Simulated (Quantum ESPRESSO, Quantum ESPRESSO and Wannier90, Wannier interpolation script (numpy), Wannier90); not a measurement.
## 1T MoSSe monolayer: intrinsic spin Hall effect

How well does 1T MoSSe monolayer turn a charge current into a spin current?

Main program and level: Quantum ESPRESSO and Wannier90; PBE, plane waves, spinors with spin–orbit coupling; Wannier interpolation.

Most raw output is cut from this account.

## Step 1: Starting point

The cell holds 3 atoms: 1 Mo, 1 S and 1 Se. Its edges and angles: a = 3.656 Å, b = 3.656 Å, c = 16.070 Å, α = 90.0°, β = 90.0°, γ = 120.0°. own sheet built from covalent radii, 13 A of vacuum; start for a relaxation. Vacuum lies along c.

 

## Step 2: Coarse relaxation

The built sheet is only a guess, so atoms and in-plane cell are relaxed first, cheaply: no spin–orbit coupling and a coarse mesh. The height of the cell is held.

The input, relax.in:

```
&control
  calculation = 'vc-relax', prefix = 'w', outdir = './tmp', pseudo_dir = './pseudo', forc_conv_thr = 2e-03, etot_conv_thr = 1e-5, nstep = 45
/
&system
  ibrav = 0, nat = 3, ntyp = 3
  ecutwfc = 77
  occupations = 'smearing', smearing = 'fd', degauss = 0.003675
/
&electrons
  conv_thr = 1e-09, mixing_beta = 0.4, electron_maxstep = 100
/
&ions
/
&cell
  cell_dofree = '2Dxy', press_conv_thr = 2.0
/
CELL_PARAMETERS angstrom
 3.6563800000 0.0000000000 0.0000000000
 -1.8281900000 3.1665180000 0.0000000000
 0.0000000000 0.0000000000 16.0700000000
ATOMIC_SPECIES
 Mo 1.0 Mo.upf
 S 1.0 S.upf
 Se 1.0 Se.upf
ATOMIC_POSITIONS crystal
 Mo 0.0000000000 0.0000000000 0.5051900000
 S 0.3333333300 0.6666666700 0.5928867200
 Se 0.6666666700 0.3333333300 0.4019232800
K_POINTS automatic
 5 5 1 0 0 0
```

The run is started by

```bash
$ OMP_NUM_THREADS=1 mpirun -n 4 pw.x -nk 4 -in relax.in > relax.out
```

It took 2.4 min on 4 MPI ranks of Arm Neoverse V2, shared host.

Over 13 geometries the lattice constant goes from 3.656 to 3.224 Å and the thickness between the outer atoms from 3.07 to 3.32 Å; the total force ends at 0.0052 eV/Å.

## Step 3: Relaxation

A finer mesh and a tighter force limit finish the relaxation; a new start also renews the basis for the changed cell.

The input, relax.in:

```
&control
  calculation = 'vc-relax', prefix = 'w', outdir = './tmp', pseudo_dir = './pseudo', forc_conv_thr = 4e-04, etot_conv_thr = 1e-5, nstep = 45
/
&system
  ibrav = 0, nat = 3, ntyp = 3
  ecutwfc = 77
  occupations = 'smearing', smearing = 'fd', degauss = 0.003675
/
&electrons
  conv_thr = 1e-09, mixing_beta = 0.4, electron_maxstep = 100
/
&ions
/
&cell
  cell_dofree = '2Dxy', press_conv_thr = 0.5
/
CELL_PARAMETERS angstrom
 3.2239040120 0.0000000000 0.0000000000
 -1.6119520060 2.7919827738 0.0000000000
 0.0000000000 0.0000000000 16.0700000000
ATOMIC_SPECIES
 Mo 1.0 Mo.upf
 S 1.0 S.upf
 Se 1.0 Se.upf
ATOMIC_POSITIONS crystal
 Mo 0.0000000000 0.0000000000 0.5056041486
 S 0.3333333333 0.6666666667 0.6005779598
 Se 0.6666666667 0.3333333333 0.3938178917
K_POINTS automatic
 8 8 1 0 0 0
```

Wall time 89 s (4 MPI ranks).

Over 7 geometries the lattice constant goes from 3.224 to 3.219 Å and the thickness between the outer atoms from 3.32 to 3.33 Å; the total force ends at 0.013 eV/Å.

## Step 4: The state with spin–orbit coupling

Without spin–orbit coupling the spin Hall conductivity of a non-magnetic crystal vanishes, so the run uses two-component states. It also sets the energy scale for the windows of the Wannier step.

The input, scf.in:

```
&control
  calculation = 'scf', prefix = 'w', outdir = './tmp', pseudo_dir = './pseudo'
/
&system
  ibrav = 0, nat = 3, ntyp = 3
  ecutwfc = 73
  occupations = 'smearing', smearing = 'gauss', degauss = 0.009996
  nbnd = 49
  noncolin = .true., lspinorb = .true.
/
&electrons
  conv_thr = 1e-09, mixing_beta = 0.1, mixing_mode = 'plain', electron_maxstep = 100
/
CELL_PARAMETERS angstrom
 3.21901352 0.00000000 0.00000000
 -1.60950676 2.78774748 0.00000000
 0.00000000 0.00000000 16.07000000
ATOMIC_SPECIES
 Mo 1.0 Mo.upf
 S 1.0 S.upf
 Se 1.0 Se.upf
ATOMIC_POSITIONS crystal
 Mo 0.00000000 0.00000000 0.50511865
 S 0.33333333 0.66666667 0.60108355
 Se 0.66666667 0.33333333 0.39379780
K_POINTS automatic
 8 8 1 0 0 0
```

The run is started by

```bash
$ OMP_NUM_THREADS=1 mpirun -n 4 pw.x -nk 4 -in scf.in > scf.out
```

Run time: 83 s. Hardware: 4 MPI ranks; 5.5 min of CPU time.

This step gave:

* Fermi energy: 1.955 eV

The run, held to time reversal, converged; its Fermi energy lies at 1.96 eV on this program's zero.

## Step 5: Reference path

A path that lies mostly off the mesh serves as the test of the interpolation.

The input, bands.in:

```
&control
  calculation = 'bands', prefix = 'w', outdir = './tmp', pseudo_dir = './pseudo', verbosity = 'low'
/
&system
  ibrav = 0, nat = 3, ntyp = 3
  ecutwfc = 73
  occupations = 'smearing', smearing = 'gauss', degauss = 0.009996
  nbnd = 49
  noncolin = .true., lspinorb = .true.
/
&electrons
  conv_thr = 1e-09, mixing_beta = 0.1, mixing_mode = 'plain', electron_maxstep = 100, diago_full_acc = .true.
/
CELL_PARAMETERS angstrom
 3.21901352 0.00000000 0.00000000
 -1.60950676 2.78774748 0.00000000
 0.00000000 0.00000000 16.07000000
ATOMIC_SPECIES
 Mo 1.0 Mo.upf
 S 1.0 S.upf
 Se 1.0 Se.upf
ATOMIC_POSITIONS crystal
 Mo 0.00000000 0.00000000 0.50511865
 S 0.33333333 0.66666667 0.60108355
 Se 0.66666667 0.33333333 0.39379780
K_POINTS crystal_b
4
 0.00000000 0.00000000 0.00000000 10
 0.50000000 0.00000000 0.00000000 10
 0.33333333 0.33333333 0.00000000 10
 0.00000000 0.00000000 0.00000000 10
```

The run is started by

```bash
$ OMP_NUM_THREADS=1 mpirun -n 4 pw.x -nk 4 -in bands.in > bands.out
```

Wall time 2.6 min (4 MPI ranks); 10 min of CPU time.

## Step 6: Non-self-consistent run

This interface needs every point of a uniform mesh, without symmetry, and many empty states for the outer window.

The input, nscf.in:

```
&control
  calculation = 'nscf', prefix = 'w', outdir = './tmp', pseudo_dir = './pseudo', verbosity = 'low'
/
&system
  ibrav = 0, nat = 3, ntyp = 3
  ecutwfc = 73
  occupations = 'smearing', smearing = 'gauss', degauss = 0.009996
  nbnd = 112
  noncolin = .true., lspinorb = .true.
  nosym = .true., noinv = .true.
/
&electrons
  conv_thr = 1e-09, mixing_beta = 0.1, mixing_mode = 'plain', electron_maxstep = 100, diago_full_acc = .true.
/
CELL_PARAMETERS angstrom
 3.21901352 0.00000000 0.00000000
 -1.60950676 2.78774748 0.00000000
 0.00000000 0.00000000 16.07000000
ATOMIC_SPECIES
 Mo 1.0 Mo.upf
 S 1.0 S.upf
 Se 1.0 Se.upf
ATOMIC_POSITIONS crystal
 Mo 0.00000000 0.00000000 0.50511865
 S 0.33333333 0.66666667 0.60108355
 Se 0.66666667 0.33333333 0.39379780
K_POINTS crystal
25
 0.0000000000 0.0000000000 0.0000000000 0.04000000
 0.0000000000 0.2000000000 0.0000000000 0.04000000
 0.0000000000 0.4000000000 0.0000000000 0.04000000
 ... (the rest of the uniform mesh)
```

The run is started by

```bash
$ OMP_NUM_THREADS=1 mpirun -n 4 pw.x -nk 4 -in nscf.in > nscf.out
```

It took 6.6 min on 4 MPI ranks.

## Step 7: The interface to Wannier90

Overlaps between neighbouring points give spreads and the position operator; the spin matrices serve the spin current.

The input, pw2wan.in:

```
&inputpp
  outdir = './tmp', prefix = 'w', seedname = 'w'
  write_mmn = .true., write_amn = .true., write_spn = .true., spn_formatted = .true.
/
```

The run is started by

```bash
$ OMP_NUM_THREADS=1 mpirun -n 4 pw2wannier90.x -in pw2wan.in > pw2wannier90.out
```

Elapsed: 41 s, on 4 MPI ranks.

## Step 8: Wannier90

The subspace is chosen for smoothness across the zone with the frozen states kept; with no localisation steps the functions are the projections of the trial orbitals on that subspace.

The input, w.win:

```
num_wann = 28
num_bands = 94
exclude_bands = 1-18
dis_win_max = 23.96
dis_froz_max = 5.04
dis_num_iter = 40
dis_conv_tol = 1e-7
dis_mix_ratio = 0.8
num_iter = 0
conv_tol = 1e-6
conv_window = 4
num_print_cycles = 50
guiding_centres = true
spinors = true
spn_formatted = true
write_u_matrices = true
begin projections
f=0.000000,0.000000,0.505119:s;d
f=0.333333,0.666667,0.601084:s;p
f=0.666667,0.333333,0.393798:s;p
end projections
begin unit_cell_cart
ang
 3.21901352 0.00000000 0.00000000
 -1.60950676 2.78774748 0.00000000
 0.00000000 0.00000000 16.07000000
end unit_cell_cart
begin atoms_frac
Mo 0.00000000 0.00000000 0.50511865
S 0.33333333 0.66666667 0.60108355
Se 0.66666667 0.33333333 0.39379780
end atoms_frac
mp_grid = 5 5 1
begin kpoints
 0.0000000000 0.0000000000 0.0000000000
 0.0000000000 0.2000000000 0.0000000000
 0.0000000000 0.4000000000 0.0000000000
 ... (the rest of the uniform mesh)
end kpoints
```

The run is started by

```bash
$ OMP_NUM_THREADS=1 mpirun -n 4 wannier90.x w > wannier90.out
```

Wannier90's subspace iteration was stopped at its cap, which is common practice; the check of the interpolation is the first test of the model.

Numbers from this step:

| Property | Result |
| --- | --- |
| gauge-invariant spread | 31.04 Å² |
| diagonal spread | 0.08601 Å² |
| off-diagonal spread | 11.57 Å² |
| total spread | 42.70 Å² |

## Step 9: Check of the interpolation

Before any sum the model is held against the path.

The input, w.win:

```
(the same file with)
geninterp = true
```

The run is started by

```bash
$ OMP_NUM_THREADS=1 postw90.x w > geninterp.out
```

Wannier model against the run's bands. The electronic bands at the labelled points (eV, zero at the Fermi level; # counts the bands kept):

| point | #11 | #12 | #13 | #14 | #15 | #16 | #17 | #18 |
| --- | --- | --- | --- | --- | --- | --- | --- | --- |
| Γ | -0.75 | -0.75 | -0.74 | -0.74 | 0.24 | 0.24 | 0.48 | 0.48 |
| halfway | -1.52 | -1.50 | -1.36 | -1.36 | 0.46 | 0.47 | 0.96 | 0.97 |
| M | -1.95 | -1.95 | -1.17 | -1.17 | 1.10 | 1.10 | 1.49 | 1.49 |
| halfway | -2.83 | -2.82 | -0.63 | -0.60 | 0.96 | 0.99 | 1.38 | 1.42 |
| K | -3.74 | -3.73 | 0.23 | 0.32 | 0.46 | 0.56 | 1.00 | 1.01 |
| halfway | -2.12 | -2.04 | -0.79 | -0.72 | 0.04 | 0.15 | 1.17 | 1.22 |
| Γ | -0.75 | -0.75 | -0.74 | -0.74 | 0.24 | 0.24 | 0.48 | 0.48 |

The same for DFT:

| point | #11 | #12 | #13 | #14 | #15 | #16 | #17 | #18 |
| --- | --- | --- | --- | --- | --- | --- | --- | --- |
| Γ | -0.75 | -0.75 | -0.74 | -0.74 | 0.24 | 0.24 | 0.48 | 0.48 |
| M | -1.98 | -1.98 | -1.22 | -1.22 | 1.16 | 1.16 | 1.65 | 1.65 |
| K | -3.71 | -3.70 | 0.20 | 0.29 | 0.43 | 0.53 | 0.92 | 0.93 |
| Γ | -0.75 | -0.75 | -0.74 | -0.74 | 0.24 | 0.24 | 0.48 | 0.48 |

This step gave:

```
miss along the path near the Fermi energy, r.m.s.  : 0.0333 eV
miss along the path near the Fermi energy, largest : 0.1633 eV
```

## Step 10: Interpolation on dense meshes

The spin Berry curvature peaks sharply where spin–orbit coupling splits states near the Fermi energy, so the sum is repeated on finer meshes, and a temperature smooths the occupation step.

A script takes Wannier90's subspace and gauge as they are, with no iterations of its own, and reads the exact spin matrices. Pairs of states closer than 0.02 eV are damped in the spin and orbital sums (the key broadening serves the optics alone). Meshes are rounded to multiples of the Wannier mesh, and the results are averaged over the point group, which imposes its zeros and equalities. The cell holds 16.1 Å along the normal, vacuum included. Logs give S/cm of that cell; tables and results give the sheet's conductance, and components with a current or field along the normal have no meaning.

The input, berry.in:

```
seed = w
model = wannier90
reduce_mesh = true
fermi_energy = 1.94590
temperature = 100
threads = 4
meshes = 60 60 1  125 125 1  190 190 1
outer_window = -13.23 23.96
frozen_window = -13.23 5.04
broadening = 0.1
plane = -0.5 -0.5 -0.0  1 0 0  0 1 0
plane_points = 61
filled_bands = 18
```

The run is started by

```bash
$ python berry.py berry.in
```

The coarse mesh showed a gap, so the Fermi energy was left as typed; on the dense mesh the bands cross it and the electron count is off, so these sums are not taken as properties.

Numbers from this step:

| Quantity | Value |
| --- | --- |
| least singular value of the projections | 0.1841 |
| miss along the path near the Fermi energy, r.m.s. | 0.0333 eV |
| miss along the path near the Fermi energy, largest | 0.1633 eV |

## Step 11: Spin Hall conductivity by postw90

postw90 gives one component by its own formula, as a check of size and sign.

The input, w.win:

```
(the same file with)
berry = true
berry_task = shc
shc_method = qiao
berry_kmesh = 55 55 1
shc_alpha = 1
shc_beta = 2
shc_gamma = 3
kubo_adpt_smr = false
kubo_smr_fixed_en_width = 0.05
fermi_energy_min = 0.9459
fermi_energy_max = 2.9459
fermi_energy_step = 0.1
```

The run is started by

```bash
$ OMP_NUM_THREADS=1 mpirun -n 4 postw90.x w > shc.out
```

T = 0 K, mesh [55, 55, 1]. Spin Hall conductivity, z:xy against shift of the Fermi energy, zero at the Fermi energy typed for the model:

```csv
shift of the Fermi energy (eV),"spin Hall conductivity, z:xy ((hbar/e) e²/h)"
-1.000,-0.294
-0.900,-0.35
-0.800,0.012
-0.700,0.069
-0.600,0.035
-0.500,0.042
-0.400,0.033
-0.300,0.043
-0.200,0.03
-0.100,0.085
0.000,0.293
0.100,0
0.200,-0.502
0.300,-0.3
0.400,-0.078
0.500,0.93
0.600,0.768
0.700,0.455
0.800,0.469
0.900,0.699
1.000,1.15
```

The scan is centred on the Fermi energy typed for the model. At zero temperature and on this coarse mesh it is a rough check.

## Step 12: What came out

```yaml
hall_conductivities: none obtained
```

In words: No Hall value is taken from this chain: the electron count at the typed Fermi energy is off, as told above.

[Logs and program files are shortened in this print: banners, set-up blocks, solver, clock and traceback lines can be left out without a mark of their own.]

[Logs are printed without paths, hosts, clocks, repeated set-up lines and the standing remarks that a program may print on its own settings, such as how far it seeks lower states.]

[Hosts, paths, dates, database ids (printed as entryN), source tags and the programs' standing remarks are cut or masked in the printed files.]

[Where a cell is said to come from a database of computed structures, the database is the Materials Project.]

[Lattice constants of own cells that a recipe calls measured were typed without a cited source.]

[This study's Quantum ESPRESSO runs used version 7.5.]
